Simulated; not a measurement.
# Simulated STM of W(110)-(2x1)-Mn, hollow site, part 3 of 4

Aim: Tersoff-Hamann images and vacuum spectra of W(110)-(2x1)-Mn, hollow site.

Plane-wave DFT, PBE, built-in PAW (the session's first sound run).

So far, work function, upper face (eV): step 2 (relaxation) 3.52.

### Step 3. Images and spectra (continued)

Level of this step: plane-wave DFT, PBE, built-in PAW; Tersoff-Hamann images.

Band density in the ca plane at fractional y = 0.000, with atoms of W and Mn within 0.2 Å of it.

Ten steps, logarithmic in the rise over the least value, from '0' (0.00 Å⁻³) to '9' (0.55 Å⁻³), each cell a mean:
```
45532100112333332112221100000000000000000000
45421111111233321112221110000000000000000000
43211111111122221122222111000000000000000000
33211121111112211122322211110000000000000000
43211111111122221122222222221100000000000000
45431111111233322122223455432100000000000000
45542100112333332112224799642110000000000000
44542100112333332112224799743110000000000000
45532100112333332112223577542100000000000000
44321111111223322122223333321100000000000000
33211111111122221122222221111000000000000000
33211121111112211122322111100000000000000000
44321111111222221122221110000000000000000000
45532101112333332112221100000000000000000000
44542100112333332112221100000000000000000000
```
Columns run along c (16.0 Å, from fractional 0.31 to 0.92 of the cell), rows up along a (5.5 Å). Atoms in or near the plane, at fractional coordinates: W at (0.32, 0.00), W at (0.32, 0.50), W at (0.49, 0.00), W at (0.49, 0.50), Mn at (0.65, 0.50).

By hand: a state at energy E under a flat barrier decays with κ = 0.512 √(barrier in eV) Å⁻¹. For the window at +0.05 V the mean barrier is 3.51 − (+0.03) = 3.48 eV, so κ = 0.96 Å⁻¹ for states at the zone centre; the fit gives 0.98 Å⁻¹. The two agree.

Over the biases and setpoints the corrugation runs from 0.45 to 0.84 Å.

### Step 4. Another functional: hamiltonian.xc = "lda"

This step: plane-wave DFT, LDA, built-in PAW; Tersoff-Hamann images, but for the change named below.

The geometry is kept and the functional is LDA; other changes against the main runs: but for the change named below files.

The input, input.yaml:

```yaml
crystal:
  lattice:
    - [5.4732805519, 0.0, 0.0]
    - [0.9122134253, 2.5801291957, 0.0]
    - [0.0, 0.0, 26.3705493101]
  atoms:
    - { symbol: W, position: [0.0, 0.0, 0.3223292735] }
    - { symbol: W, position: [0.5, 0.0, 0.3223292735] }
    - { symbol: W, position: [0.25, 0.5, 0.4070623369] }
    - { symbol: W, position: [0.75, 0.5, 0.4070623369] }
    - { symbol: W, position: [-3.0431e-06, 1.4032e-06, 0.4924221631] }
    - { symbol: W, position: [0.5000016027, -1.4041e-05, 0.4934116077] }
    - { symbol: W, position: [0.2454328571, 0.5183247922, 0.5781887524] }
    - { symbol: W, position: [0.7545489811, 0.4816566704, 0.5781897049] }
    - { symbol: Mn, position: [0.4999775853, 0.9999278241, 0.650710575], spin: 3.5 }
magnetization:
  spin_polarized: true
kpoints:
  mp_grid: { grid: [12, 24, 1] }
hamiltonian:
  xc: lda
scf:
  occupations: { method: fermi_dirac, width: 0.05 }
  convergence: { dr2_threshold: 1.0e-09 }
  n_extra_bands: 20
efield:
  axis: 3
  dipole_correction: true
  ramp_position: 0.97
  ramp_width: 0.06
output:
  band_densities: [{ e_range: [-0.4, 0] }, { e_range: [0, 0.4] }]
  write_potential: true
  write_density: true
  volumetric_format: npy
```

On the command line:

```
$ dft run input.yaml --threads 4 --pin off --max-ram 12288MiB --backend cpu --events-out ev --progress --plain --runs-dir out
```

Numbers of over 12 decimals in the logs are rounded to 6 here.

Log:

```text
[...]
Crystal: 9 atoms, lattice volume = 372.399 Å³
Basis set: ecut = 420 eV, 7317 PW (Γ)
Bands: 84, of which v1, the nominal top of the filled ones, is band 64 counted from 1 (63 counted from 0)
Symmetry: 1 space group operations
k-points: 146 of 288 (time reversal used)
[...]
Starting moments: Σ|m| = 3.5 μB on 1 of 9 sites
[...]
SCF iter   1: F=—  HF=-84876.674531 eV  |F-HF|=—  |Δ(HF+E_count)|=         —  Δρ=2.60e-2 (↑2.60e-2 ↓2.11e-2)  dr2=3.40e1  dr2_m=3.82e-1  M=2.489 μB ∫|m|=3.305 μB  β_m=1.00  ethr=3.10e-3  p=-0.000 e·Å  D=-3.11e-8 V/Å  ΔV_dip=0.00 eV  dr2_dipole=2.21e-1  V_vac-E_F(+/−)=7.44/7.44 eV  ⟨swp⟩=9.3  Hψ=119582  notcnv=0  defer=276
[...]
SCF iter  16: F=-84872.735746 eV  HF=-84872.735746 eV  |F-HF|=5.82e-11  |Δ(HF+E_count)|=    0.00e0  Δρ=2.29e-8 (↑2.29e-8 ↓1.30e-8)  dr2=3.11e-12  dr2_m=7.49e-13  M=2.717 μB ∫|m|=3.736 μB  ethr=1.00e-12  p=0.103 e·Å  D=5.00e-2 V/Å  ΔV_dip=-1.32 eV  dr2_dipole=6.76e-14  V_vac-E_F(+/−)=3.81/5.13 eV  ⟨swp⟩=1.2  Hψ=51251  notcnv=0
SCF 1 converged in 16 iterations: F = -84872.735746 eV  dr2 = 3.11e-12
[...]
SCF converged after 16 iterations
an eigenvalue changed by more than its tolerance at an iteration that met the thresholds in force, so the SCF went on 1 time: the last check found none over its tolerance
Magnetization: 2.7166 μB (64.8583 up, 62.1417 down)
Absolute magnetization: 3.7384 μB (∫|ρ↑−ρ↓|, with the PAW one-centre terms)
[...]
Per-site moments (μB) at R_I (Å): [(-0.00334159, 1.128864), (0.011867, 1.128864), (-0.00125043, 1.128864), (-0.00125209, 1.128864), (0.034032, 1.127943), (-0.00940531, 1.128864), (-0.136129, 1.034823), (-0.136135, 1.034783), (2.779962, 1.034783)]
Free energy (F): -84872.735746 eV
[...]
Internal energy: -84872.681229 eV  (E = F + TS)
E sigma→0 (E₀):  -84872.708487 eV
Entropy (-TS):   -0.054517 eV (-6.057 meV/atom)
Fermi energy:    5.439938 eV
Dipole field:    D = 0.050030 V/Å  (p = 0.102961 e·Å, saw-weighted, corrected)
Work function:   Φ+ = 3.8078 eV   Φ− = 5.1271 eV
[...]
--- Band table (eV; the first three rows and the last of 292) ---
  k-point 0 ↑: bands = [... 60 lower, 4.4091, 4.4178, 4.7606, 4.9115, 5.6633, 6.1131, 6.1512, 6.4545, ... 16 higher]
  k-point 1 ↑: bands = [... 60 lower, 4.3481, 4.4687, 4.7138, 4.9477, 5.5896, 5.9455, 6.0656, 6.4529, ... 16 higher]
  k-point 2 ↑: bands = [... 60 lower, 4.2744, 4.4425, 4.6389, 4.9681, 5.4296, 5.5782, 5.7651, 6.3411, ... 16 higher]
  k-point 145 ↓: bands = [... 60 lower, 4.8661, 4.9967, 5.3898, 5.6316, 5.9844, 6.3352, 6.3736, 6.4539, ... 16 higher]
--- Band densities, each state counted as filled ---
  window                                       electrons  max residual (eV)  cut levels
  e_range: [-0.4, 0]                 1.215278 + 1.392361             3.5e-6           0
  e_range: [0, 0.4]                  1.503472 + 1.604167             1.5e-5           0
```

Elapsed: 12 min, on 4 threads of Arm Neoverse V1, shared host; peak memory 7.8 GiB; 47 min of CPU time.

Numbers from this step:

```
energy at zero smearing        : -84872.7085 eV
total moment                   : 2.717 μB
work function, upper face      : 3.808 eV
work function, lower face      : 5.127 eV
dipole along the normal        : 0.1030 e·Å
decay constant at -0.4 V       : 1.075 Å⁻¹
decay constant at +0.4 V       : 1.045 Å⁻¹
step between the vacuum levels : -1.319 eV
```

Tip height over the top atom over a1 and a2. Constant current at the density 6.727e-05 e/Å^3, sample bias -0.4 V.

Values in Å, 12 rows by 16 columns, each cell a mean:
```
3.00 3.06 3.19 3.34 3.50 3.60 3.67 3.72 3.73 3.71 3.67 3.59 3.46 3.32 3.18 3.05
3.00 3.06 3.19 3.34 3.49 3.59 3.67 3.72 3.73 3.71 3.67 3.59 3.46 3.33 3.18 3.05
3.00 3.06 3.19 3.34 3.49 3.59 3.67 3.71 3.73 3.71 3.66 3.59 3.46 3.33 3.18 3.06
3.01 3.07 3.19 3.34 3.49 3.59 3.66 3.71 3.72 3.71 3.66 3.58 3.46 3.33 3.18 3.06
3.01 3.07 3.20 3.34 3.49 3.59 3.66 3.71 3.72 3.70 3.66 3.58 3.46 3.33 3.18 3.06
3.01 3.08 3.20 3.34 3.49 3.59 3.66 3.71 3.72 3.70 3.65 3.58 3.45 3.32 3.18 3.06
3.01 3.08 3.21 3.35 3.49 3.59 3.66 3.71 3.72 3.70 3.65 3.57 3.45 3.32 3.18 3.06
3.01 3.08 3.21 3.35 3.50 3.60 3.67 3.71 3.72 3.70 3.65 3.57 3.45 3.31 3.17 3.05
3.01 3.08 3.21 3.35 3.50 3.60 3.67 3.71 3.73 3.70 3.65 3.58 3.45 3.31 3.17 3.05
3.00 3.07 3.21 3.35 3.50 3.60 3.68 3.72 3.73 3.71 3.66 3.58 3.45 3.31 3.17 3.04
3.00 3.07 3.20 3.35 3.50 3.60 3.68 3.72 3.73 3.71 3.66 3.58 3.45 3.32 3.17 3.04
3.00 3.07 3.20 3.35 3.50 3.60 3.68 3.72 3.73 3.71 3.66 3.59 3.46 3.32 3.17 3.04
```
Columns: a1 from 0 to 0.95; rows upwards: a2 from 0 to 0.95.

Tip height over the top atom over a1 and a2. Constant current at the density 8.190e-05 e/Å^3, sample bias -0.4 V, tip polarisation 0.4 along the up spin.

Ten even steps from '0' (2.96 Å) to '9' (3.74 Å):
```
00135678999998765310
00135678999998765310
00135678999998765310
00135678999998765320
00135678999998765320
00135678999998765320
00135678999998765320
00135678999998765320
00135678999998765320
00135678999998765310
00235678999998765310
00235678999998765310
00235678999998765310
00235678999998765310
00235678999998765310
00235678999998765310
00135678999998765310
00135678999998765310
00135678999998765310
00135678999998765310
```
Columns: a1 from 0 to 0.95; rows upwards: a2 from 0 to 0.95.

Tip height over the top atom over a1 and a2. Constant current at the density 9.693e-05 e/Å^3, sample bias +0.4 V.

Values in Å, 12 rows by 16 columns, each cell a mean:
```
3.05 3.11 3.23 3.36 3.50 3.59 3.66 3.70 3.72 3.70 3.65 3.58 3.46 3.34 3.21 3.10
3.06 3.11 3.23 3.36 3.50 3.59 3.66 3.70 3.72 3.70 3.65 3.58 3.47 3.34 3.21 3.10
3.06 3.12 3.23 3.36 3.50 3.59 3.66 3.70 3.71 3.70 3.65 3.58 3.47 3.34 3.21 3.10
3.06 3.12 3.23 3.36 3.50 3.59 3.66 3.70 3.71 3.70 3.65 3.58 3.47 3.34 3.22 3.11
3.06 3.12 3.23 3.36 3.50 3.59 3.66 3.70 3.71 3.69 3.65 3.58 3.47 3.34 3.22 3.11
3.06 3.12 3.24 3.36 3.50 3.59 3.66 3.70 3.71 3.69 3.65 3.58 3.46 3.34 3.22 3.11
3.06 3.12 3.24 3.37 3.50 3.59 3.66 3.70 3.71 3.69 3.65 3.58 3.46 3.34 3.21 3.11
3.06 3.12 3.24 3.37 3.50 3.59 3.66 3.70 3.71 3.69 3.65 3.58 3.46 3.34 3.21 3.10
3.06 3.12 3.24 3.37 3.50 3.59 3.66 3.70 3.71 3.69 3.65 3.58 3.46 3.34 3.21 3.10
3.06 3.12 3.23 3.37 3.50 3.59 3.66 3.70 3.71 3.69 3.65 3.58 3.46 3.34 3.21 3.10
3.05 3.12 3.23 3.36 3.50 3.59 3.66 3.70 3.72 3.70 3.65 3.58 3.46 3.34 3.21 3.10
3.05 3.11 3.23 3.36 3.50 3.59 3.66 3.70 3.72 3.70 3.65 3.58 3.46 3.34 3.21 3.10
```
Columns: a1 from 0 to 0.95; rows upwards: a2 from 0 to 0.95.

Tip height over the top atom over a1 and a2. Constant current at the density 1.153e-04 e/Å^3, sample bias +0.4 V, tip polarisation 0.4 along the up spin.

Ten even steps from '0' (3.02 Å) to '9' (3.73 Å):
```
00135678999998765310
00135678999998765310
00134678999998765310
00134678999998765310
00134678999998765310
00134678999998765310
00134678999998765310
00134678999998765310
00135678999998765310
00135678999998765310
00135678999998765310
00135678999998764310
00135678999998764310
00135678999998764310
00135678999998764310
00135678999998764310
00135678999998764310
00135678999998765310
00135678999998765310
00135678999998765310
```
Columns: a1 from 0 to 0.95; rows upwards: a2 from 0 to 0.95.

Site moment by atom:

| atom | site moment (μB) |
| --- | --- |
| W1 | 0.00 |
| W2 | 0.01 |
| W3 | 0.00 |
| W4 | 0.00 |
| W5 | 0.03 |
| W6 | -0.01 |
| W7 | -0.14 |
| W8 | -0.14 |
| Mn9 | 2.78 |

The work function comes to 3.81 eV, +0.30 eV from the first level.

### Step 5. Another functional: hamiltonian.xc = "r2scan"

This step: plane-wave DFT, r2SCAN, built-in PAW; Tersoff-Hamann images, but for the change named below.

The geometry is kept and the functional is r2SCAN; other changes against the main runs: but for the change named below files and cutoff 420 → 500.

Edit input.yaml of step 4 so:

```diff
@@ -20,3 +20,3 @@
 hamiltonian:
-  xc: lda
+  xc: r2scan
 scf:
```

Log:

```text
[...]
Crystal: 9 atoms, lattice volume = 372.399 Å³
Basis set: ecut = 500 eV, 9393 PW (Γ), exchange–correlation on 160×80×800 points (64 copies of the dense FFT grid, shifted against one another)
Bands: 84, of which v1, the nominal top of the filled ones, is band 64 counted from 1 (63 counted from 0)
Symmetry: 1 space group operations
k-points: 146 of 288 (time reversal used)
[...]
Starting moments: Σ|m| = 3.5 μB on 1 of 9 sites
[...]
SCF iter   1: F=—  HF=-87077.982415 eV  |F-HF|=—  |Δ(HF+E_count)|=         —  Δρ=2.18e-2 (↑1.95e-2 ↓2.18e-2)  dr2=2.96e1  dr2_τ=8.05e-2  dr2_m=1.62e-1  M=3.256 μB ∫|m|=4.139 μB  β_m=1.00  ethr=3.10e-3  p=0.000 e·Å  D=1.01e-7 V/Å  ΔV_dip=-0.00 eV  dr2_dipole=1.61e-1  V_vac-E_F(+/−)=7.22/7.22 eV  ⟨swp⟩=9.1  Hψ=118160  notcnv=0  defer=263
[...]
SCF iter  18: F=-87076.224440 eV  HF=-87076.224440 eV  |F-HF|=2.40e-9  |Δ(HF+E_count)|=   1.89e-9  Δρ=1.56e-7 (↑1.56e-7 ↓1.53e-7)  dr2=3.78e-10  dr2_τ=3.59e-12  dr2_m=4.08e-12  M=3.504 μB ∫|m|=4.981 μB  ethr=1.00e-12  p=0.109 e·Å  D=5.30e-2 V/Å  ΔV_dip=-1.40 eV  dr2_dipole=1.29e-10  V_vac-E_F(+/−)=3.58/4.97 eV  ⟨swp⟩=14.5  Hψ=112758  notcnv=0
SCF 1 converged in 18 iterations: F = -87076.224440 eV  dr2 = 3.78e-10
[...]
this state was not tested for a lower state beside it, because the mixer in use, unlike msr1, does not test its closes by its own steps (another_mixer; see scf.mixing.algorithm and scf.lower_state_search)
SCF converged after 18 iterations
Magnetization: 3.5044 μB (65.2522 up, 61.7478 down)
Absolute magnetization: 4.9844 μB (∫|ρ↑−ρ↓|, with the PAW one-centre terms)
[...]
Per-site moments (μB) at R_I (Å): [(-0.0081625, 1.128864), (0.022648, 1.128864), (-0.00101476, 1.128864), (-0.00101408, 1.128864), (0.046632, 1.127943), (-0.019044, 1.128864), (-0.170806, 1.034823), (-0.170846, 1.034783), (3.645774, 1.034783)]
Free energy (F): -87076.224440 eV
[...]
Internal energy: -87076.177992 eV  (E = F + TS)
E sigma→0 (E₀):  -87076.201216 eV
Entropy (-TS):   -0.046448 eV (-5.161 meV/atom)
Fermi energy:    5.652709 eV
Dipole field:    D = 0.052982 V/Å  (p = 0.109038 e·Å, saw-weighted, corrected)
Work function:   Φ+ = 3.5757 eV   Φ− = 4.9729 eV
[...]
--- Band table (eV; the first three rows and the last of 292) ---
  k-point 0 ↑: bands = [... 60 lower, 4.3062, 4.3291, 4.6795, 5.0902, 5.7193, 6.1628, 6.2469, 6.7008, ... 16 higher]
  k-point 1 ↑: bands = [... 60 lower, 4.2349, 4.3368, 4.6450, 5.1142, 5.6578, 6.0126, 6.1332, 6.6851, ... 16 higher]
  k-point 2 ↑: bands = [... 60 lower, 4.1911, 4.2560, 4.6454, 5.0986, 5.5458, 5.6545, 5.7935, 6.5408, ... 16 higher]
  k-point 145 ↓: bands = [... 60 lower, 5.1709, 5.1937, 5.7577, 5.9676, 6.4218, 6.7343, 6.7994, 7.0890, ... 16 higher]
--- Band densities, each state counted as filled ---
  window                                       electrons  max residual (eV)  cut levels
  e_range: [-0.4, 0]                 1.170139 + 1.045139             5.9e-6           0
  e_range: [0, 0.4]                  1.187500 + 1.118056             4.1e-5           0
```

Wall time 20 min (4 threads); peak memory 10 GiB; 79 min of CPU time.

Numbers from this step:

```yaml
energy_at_zero_smearing: -87076.2012 eV
total_moment: 3.504 μB
work_function_upper_face: 3.576 eV
work_function_lower_face: 4.973 eV
dipole_along_the_normal: 0.1090 e·Å
decay_constant_at_minus_0p4_v: 1.081 Å⁻¹
decay_constant_at_plus_0p4_v: 1.017 Å⁻¹
step_between_the_vacuum_levels: -1.397 eV
```

Tip height over the top atom over a1 and a2. Constant current at the density 4.940e-05 e/Å^3, sample bias -0.4 V.

Ten even steps from '_' (3.08 Å) to '@' (3.71 Å):
```
____..--==**##%%@@@@@@@@@@%%##**==--..__
____..--==**##%%@@@@@@@@@@%%##**==--..__
____..--==**##%%@@@@@@@@@@%%##**==--..__
____..--==**##%%@@@@@@@@@@%%##**==--..__
____..--==**##%%@@@@@@@@@@%%##**==--..__
____..--==**##%%@@@@@@@@@@%%##**==--..__
____..--==**##%%@@@@@@@@@@%%##**==--..__
____..--==**##%%@@@@@@@@@@%%##**==--..__
____..--==**##%%@@@@@@@@@@%%##**==--..__
____..--==**##%%@@@@@@@@@@%%##**==--..__
____..--==**##%%@@@@@@@@@@%%##**==--..__
____..--==**##%%@@@@@@@@@@%%##**==--..__
____..--==**##%%@@@@@@@@@@%%##**==--..__
____..--==**##%%@@@@@@@@@@%%##**==--..__
____..--==**##%%@@@@@@@@@@%%##**==--..__
____..--==**##%%@@@@@@@@@@%%##**==--..__
____..--==**##%%@@@@@@@@@@%%##**==--..__
____..--==**##%%@@@@@@@@@@%%##**==--..__
____..--==**##%%@@@@@@@@@@%%##**==--..__
____..--==**##%%@@@@@@@@@@%%##**==--..__
```
Columns: a1 from 0 to 0.95; rows upwards: a2 from 0 to 0.95.

Tip height over the top atom over a1 and a2. Constant current at the density 6.764e-05 e/Å^3, sample bias -0.4 V, tip polarisation 0.4 along the up spin.

Ten even steps from '_' (3.07 Å) to '@' (3.71 Å):
```
____..--==**##%%@@@@@@@@@@%%##**==--..__
____..--==**##%%@@@@@@@@@@%%##**==--..__
____..--==**##%%@@@@@@@@@@%%##**==--..__
____..--==**##%%@@@@@@@@@@%%##**==--..__
____..--==**##%%@@@@@@@@@@%%##**==--..__
____..--==**##%%@@@@@@@@@@%%##**==--..__
____..--==**##%%@@@@@@@@@@%%##**==--..__
____..--==**##%%@@@@@@@@@@%%##**==--..__
____..--==**##%%@@@@@@@@@@%%##**==--..__
____..--==**##%%@@@@@@@@@@%%##**==--..__
____..--==**##%%@@@@@@@@@@%%##**==--..__
____..--==**##%%@@@@@@@@@@%%##**==--..__
____..--==**##%%@@@@@@@@@@%%##**==--..__
____..--==**##%%@@@@@@@@@@%%##**==--..__
____..--==**##%%@@@@@@@@@@%%##**==--..__
____..--==**##%%@@@@@@@@@@%%##**==--..__
____..--==**##%%@@@@@@@@@@%%##**==--..__
____..--==**##%%@@@@@@@@@@%%##**==--..__
____..--==**##%%@@@@@@@@@@%%##**==--..__
____..--==**##%%@@@@@@@@@@%%##**==--..__
```
Columns: a1 from 0 to 0.95; rows upwards: a2 from 0 to 0.95.

Tip height over the top atom over a1 and a2. Constant current at the density 6.367e-05 e/Å^3, sample bias +0.4 V.

Ten even steps from '0' (3.04 Å) to '9' (3.73 Å):
```
00134678999998765310
00134678999998765310
00134678999998765310
00134678999998765310
00134678999998765310
00134678999998765310
00134678999998765310
00134678999998765310
00134678999998764310
00134678999998764310
00134678999998764310
00135678999998764310
00135678999998764310
00135678999998764310
00135678999998764310
00135678999998764310
00135678999998764310
00135678999998764310
00135678999998764310
00135678999998765310
```
Columns: a1 from 0 to 0.95; rows upwards: a2 from 0 to 0.95.

Tip height over the top atom over a1 and a2. Constant current at the density 8.584e-05 e/Å^3, sample bias +0.4 V, tip polarisation 0.4 along the up spin.

Values in Å, 12 rows by 16 columns, each cell a mean:
```
3.03 3.09 3.22 3.35 3.50 3.60 3.67 3.71 3.73 3.71 3.66 3.59 3.47 3.34 3.20 3.08
3.03 3.09 3.21 3.35 3.50 3.60 3.67 3.71 3.73 3.71 3.66 3.59 3.47 3.34 3.20 3.08
3.03 3.09 3.21 3.35 3.49 3.59 3.66 3.71 3.72 3.71 3.66 3.59 3.47 3.34 3.20 3.08
3.04 3.10 3.21 3.35 3.49 3.59 3.66 3.70 3.72 3.70 3.66 3.58 3.47 3.34 3.20 3.09
3.04 3.10 3.22 3.35 3.49 3.59 3.66 3.70 3.72 3.70 3.65 3.58 3.46 3.34 3.20 3.09
3.04 3.10 3.22 3.35 3.50 3.59 3.66 3.70 3.72 3.70 3.65 3.58 3.46 3.33 3.20 3.08
3.04 3.10 3.22 3.36 3.50 3.59 3.66 3.70 3.72 3.70 3.65 3.58 3.46 3.33 3.19 3.08
3.04 3.10 3.23 3.36 3.50 3.60 3.67 3.71 3.72 3.70 3.65 3.58 3.45 3.33 3.19 3.08
3.04 3.10 3.23 3.36 3.50 3.60 3.67 3.71 3.72 3.70 3.65 3.58 3.45 3.33 3.19 3.08
3.03 3.10 3.22 3.36 3.51 3.60 3.67 3.71 3.72 3.70 3.66 3.58 3.46 3.33 3.19 3.08
3.03 3.10 3.22 3.36 3.51 3.60 3.67 3.71 3.73 3.71 3.66 3.58 3.46 3.33 3.19 3.08
3.03 3.10 3.22 3.36 3.50 3.60 3.67 3.72 3.73 3.71 3.66 3.59 3.46 3.33 3.19 3.08
```
Columns: a1 from 0 to 0.95; rows upwards: a2 from 0 to 0.95.

Site moment by atom:

| atom | site moment (μB) |
| --- | --- |
| W1 | -0.01 |
| W2 | 0.02 |
| W3 | 0.00 |
| W4 | 0.00 |
| W5 | 0.05 |
| W6 | -0.02 |
| W7 | -0.17 |
| W8 | -0.17 |
| Mn9 | 3.65 |

The work function comes to 3.58 eV, +0.07 eV from the first level.

(Part 3 of 4 ends here.)

[Logs are printed without paths, hosts, clocks, repeated set-up lines and the standing remarks that a program may print on its own settings, such as how far it seeks lower states.]

[Hosts, paths, dates, database ids (printed as entryN), source tags and the programs' standing remarks are cut or masked in the printed files.]
